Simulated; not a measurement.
# NaCl(001) slab, 2 layers: phonon inputs changed, part 2 of 2

Aim: a phonon run on NaCl(001) slab, 2 layers at the usual settings, then tests of other inputs against it.

DFT PBEsol, scalar-relativistic, plane waves, PAW; PAW set soft_1.

So far, highest frequency on the path or at a solved wavevector (cm⁻¹): step 3 (phonons on a q mesh) 252.

### 4. Test: a smaller cell

The change under test: a smaller cell. A smaller cell should stiffen most modes. Against the base run the input also has a 2×2×1 q mesh and a cap on SCF iterations.

The program solves this slab on a cell height of its own, 29.4 Å, in place of the one typed.

Contents of input.yaml:

```yaml
crystal:
  lattice:
    - [2.6036170618, 2.6036170618, 0.0]
    - [-2.6036170618, 2.6036170618, 0.0]
    - [0.0, 0.0, 27.968018848]
  atoms:
    - { symbol: Cl, position: [0.5, 0.5, 0.2188146238] }
    - { symbol: Cl, position: [0.0, 0.0, 0.3185491445] }
    - { symbol: Na, position: [0.0, 0.0, 0.2239426687] }
    - { symbol: Na, position: [0.5, 0.5, 0.3134210996] }
  periodic: [true, true, false]
kpoints:
  mp_grid: { grid: [8, 8, 1] }
hamiltonian:
  xc: pbesol
  pseudopotentials: { kind: paw, paw: { folder: soft_1 }, xc_functional: pbe }
scf:
  occupations: { method: fixed }
  max_iter: 60
output:
  eigenvalues: true
phonons:
  method: dfpt
  dielectric: false
  qmesh: [2, 2, 1]
  temperatures: { t_max: 1000, t_step: 50 }
  qpath:
    path: [[0.0, 0.0, 0.0], [0.0, 0.5, 0.0], [0.5, 0.5, 0.0], [0.0, 0.0, 0.0]]
    npoints: 10
```

Run with:

```sh
$ dft run input.yaml --threads 4 --pin off --max-ram 16384MiB --backend cpu --events-out ev --progress --plain --runs-dir out
```

Numbers of over 12 decimals in the logs are rounded to 6 here.

The log of the run:

```text
Warning: crystal.periodic: the lattice vector that does not repeat stood 0.000° off the slab's normal, 27.968 Å along it as the deck builds it. The run solves the slab on a vector along the normal, 29.379 Å long, with every atom where it was (on the deck's vector they left 25.18 Å outside them, and the widest stretch free of ions among them is 2.50 Å). A fractional position that the run reports is one of the run's ce [...]
[...]
crystal.periodic: the lattice vector that does not repeat stood 0.000° off the slab's normal, 27.968 Å along it as the deck builds it. The run solves the slab on a vector along the normal, 29.379 Å long, with every atom where it was (on the deck's vector they left 25.18 Å outside them, and the widest stretch free of ions among them is 2.50 Å). A fractional position that the run reports is one of the run's cell, which [...]
[...]
Crystal: 4 atoms, lattice volume = 398.307 Å³
Basis set: ecut = 420 eV, 7779 PW (Γ), exchange–correlation on 50×50×400 points (8 copies of the dense FFT grid, shifted against one another)
Bands: 20, of which v1, the nominal top of the filled ones, is band 16 counted from 1 (15 counted from 0)
Symmetry: 16 space group operations
k-points: 15 of 64 (irreducible under 8 space group operations)
[...]
SCF iter   1: F=—  HF=-5080.732639 eV  |F-HF|=—  |Δ(HF+E_count)|=         —  Δρ=1.34e-2  dr2=1.84e0  ethr=3.10e-3  ⟨swp⟩=8.1  Hψ=1610  notcnv=0  defer=25
[...]
SCF iter  11: F=-5080.089187 eV  HF=-5080.089187 eV  |F-HF|=1.18e-11  |Δ(HF+E_count)|=  2.91e-11  Δρ=2.81e-8  dr2=4.41e-12  ethr=1.00e-12  ⟨swp⟩=21.3  Hψ=2761  notcnv=0
SCF 1 converged in 11 iterations: F = -5080.089187 eV  dr2 = 4.41e-12
[...]
SCF converged after 11 iterations
Free energy (F): -5080.089187 eV
[...]
Internal energy: -5080.089187 eV  (E = F + TS)
E sigma→0 (E₀):  -5080.089187 eV
Fermi energy:    -6.804856 eV
[...]
--- Band table (eV; the first three rows and the last of 15) ---
  k-point 0: bands = [... 12 lower, -7.1433, -7.1433, -6.8049, -6.8049, -1.2935 (-1.2935°), -0.6040 (-0.6052°), 0.2453, 0.4804]
  k-point 1: bands = [... 12 lower, -7.1265, -7.1001, -7.0849, -6.8128, -1.0016 (-1.0017°), -0.4619 (-0.4629°), 0.4461, 0.6509]
  k-point 2: bands = [... 12 lower, -7.5742, -7.0844, -7.0800, -6.8378, -0.3143 (-0.3144°), -0.1068 (-0.1072°), 0.9965, 1.1050]
  k-point 14: bands = [... 12 lower, -7.9427, -7.9427, -7.2652, -7.2652, 1.3997, 1.3997, 1.7112, 1.7112]
  ° read free of the cell's end (the report's vacuum.weakly_bound_levels)
[...]
ASR residual: 8.059e-4 → 0.000e0 eV/Å²; symmetrization residual: 7.311e-6 eV/Å²
[...]
ASR residual per site (eV/Å²): 2.82e-4 3.10e-4 8.06e-4 5.29e-4
[...]
--- Phonons (arbitrary-q DFPT): 3 irreducible q on the 2×2×1 mesh ---
[...]
interpolated dispersion: 31 rows × 12 modes
[...]
```

It took 2.2 min on 4 threads of Arm Neoverse V1, shared host; peak memory 1.3 GiB; 8.4 min of CPU time.

The run finished. A setting was moved off its sound value on purpose, so it serves as a test and not as the result.

The fault put into the input: a cell 5 % too short on each side.

### 5. Test: symmetry off

The change under test: symmetry off. The result should not change, only the cost. Against the base run the input also has no q mesh.

input.yaml, the sections that differ from step 4:

```yaml
crystal:
  lattice:
    - [2.7406495388, 2.7406495388, 0.0]
    - [-2.7406495388, 2.7406495388, 0.0]
    - [0.0, 0.0, 29.44001984]
  atoms:
    - { symbol: Cl, position: [0.5, 0.5, 0.2188146238] }
    - { symbol: Cl, position: [0.0, 0.0, 0.3185491445] }
    - { symbol: Na, position: [0.0, 0.0, 0.2239426687] }
    - { symbol: Na, position: [0.5, 0.5, 0.3134210996] }
  symmetry: { detect: false }
  periodic: [true, true, false]
scf:
  occupations: { method: fixed }
phonons:
  method: dfpt
# kpoints, hamiltonian, output: as in step 4
```

The log of the run:

```text
[...]
Crystal: 4 atoms, lattice volume = 442.257 Å³
Basis set: ecut = 420 eV, 8715 PW (Γ), exchange–correlation on 54×54×400 points (8 copies of the dense FFT grid, shifted against one another)
Bands: 20, of which v1, the nominal top of the filled ones, is band 16 counted from 1 (15 counted from 0)
Symmetry: 1 space group operations
k-points: 34 of 64 (time reversal used)
[...]
SCF iter   1: F=—  HF=-5080.886214 eV  |F-HF|=—  |Δ(HF+E_count)|=         —  Δρ=1.26e-2  dr2=1.82e0  ethr=3.10e-3  ⟨swp⟩=7.3  Hψ=3472  notcnv=0  defer=52
[...]
SCF iter  10: F=-5080.272382 eV  HF=-5080.272382 eV  |F-HF|=2.18e-11  |Δ(HF+E_count)|=  1.04e-10  Δρ=8.93e-8  dr2=8.10e-11  ethr=1.00e-12  ⟨swp⟩=20.8  Hψ=6482  notcnv=0
SCF 1 converged in 10 iterations: F = -5080.272382 eV  dr2 = 8.10e-11
[...]
SCF converged after 10 iterations
Free energy (F): -5080.272382 eV
[...]
Internal energy: -5080.272382 eV  (E = F + TS)
E sigma→0 (E₀):  -5080.272382 eV
Fermi energy:    -6.848596 eV
[...]
--- Band table (eV; the first three rows and the last of 34) ---
  k-point 0: bands = [... 12 lower, -7.1163, -7.1163, -6.8486, -6.8486, -1.6405 (-1.6405°), -0.7666 (-0.7671°), 0.1266, 0.3636]
  k-point 1: bands = [... 12 lower, -7.0997, -7.0752, -7.0156, -6.8515, -1.3486 (-1.3486°), -0.6169 (-0.6174°), 0.2943, 0.5391]
  k-point 2: bands = [... 12 lower, -7.4223, -7.0548, -7.0085, -6.8631, -0.6534 (-0.6534°), -0.2570 (-0.2573°), 0.7436, 0.9871]
  k-point 33: bands = [... 12 lower, -7.7482, -7.7482, -7.1630, -7.1630, 0.9475, 0.9475, 1.6936, 1.6936]
  ° read free of the cell's end (the report's vacuum.weakly_bound_levels)
[...]
k mesh reduced under 1 symmetry operation, with k and −k counted as one. Each operation leaves every solved perturbation unchanged. A smaller set is not used because the run's symmetry group and k mesh have no further operation
  ASR residual: 7.573e-4 → 0.000e0 eV/Å²; symmetrization residual: 4.648e-6 eV/Å²
  ASR residual per site (eV/Å²): 2.29e-4 3.63e-4 5.89e-4 7.57e-4
[...]
non-analytic LO–TO correction: not included (Born effective charges unavailable; polar crystals: no LO–TO splitting at Γ)
```

The job ended after 1.7 min (4 threads; peak memory 1.3 GiB; 6.6 min of CPU time).

This step gave:

```yaml
sum_rule_residual_before_enforcement: 7.57e-4 eV/Å²
```

Without the LO-TO term. Patterns of degenerate modes are one choice out of their space. The modes at Γ (shares of kinetic energy by element, %):

```csv
mode,frequency (cm⁻¹),symmetry,Cl %,Na %
1,0.0,acoustic,61,39
2,0.0,acoustic,61,39
3,0.0,acoustic,61,39
4,65.0,Eg,60,40
5,65.0,Eg,60,40
6,132.7,A1g,98,2
7,143.9,A1g,2,98
8,191.8,Eu,39,61
9,191.8,Eu,39,61
10,195.7,Eg,40,60
11,195.7,Eg,40,60
12,210.1,A2u,39,61
```

With symmetry off the modes at Γ move by less than 0.1 cm⁻¹.

### 6. What came out

```yaml
highest_optical_mode_at_the_zone_centre_no_lo_to_term_base: 210 cm⁻¹
lowest_optical_zone_centre_mode_base: 65.0 cm⁻¹
highest_optical_mode_at_the_zone_centre_no_lo_to_term_symmetry_off: 210 cm⁻¹
lowest_optical_zone_centre_mode_symmetry_off: 65.0 cm⁻¹
```

Of the tests that ran, the largest move (78.7 cm⁻¹) comes with a smaller cell. With a smaller cell the modes at Γ move by up to 78.7 cm⁻¹, and the result is not to be trusted. With symmetry off the modes at Γ move by less than 0.1 cm⁻¹. In a sheet or slab the interpolated bending branch near Γ is rough, since the rotational sum rule isn't imposed. The interpolation holds no dipole term, so the longitudinal optical branches lack the steep rise from Γ that a polar sheet shows. Dielectric tensors refer to the cell with its vacuum. The PAW files were made for PBE and serve the other functionals too. The starting cell was built on a prototype and not taken from a measurement. These are harmonic frequencies at zero temperature: anharmonic shifts, linewidths and thermal expansion are left out.

[Logs are printed without paths, hosts, clocks, repeated set-up lines and the standing remarks that a program may print on its own settings, such as how far it seeks lower states.]

[Hosts, paths, dates, database ids (printed as entryN), source tags and the programs' standing remarks are cut or masked in the printed files.]
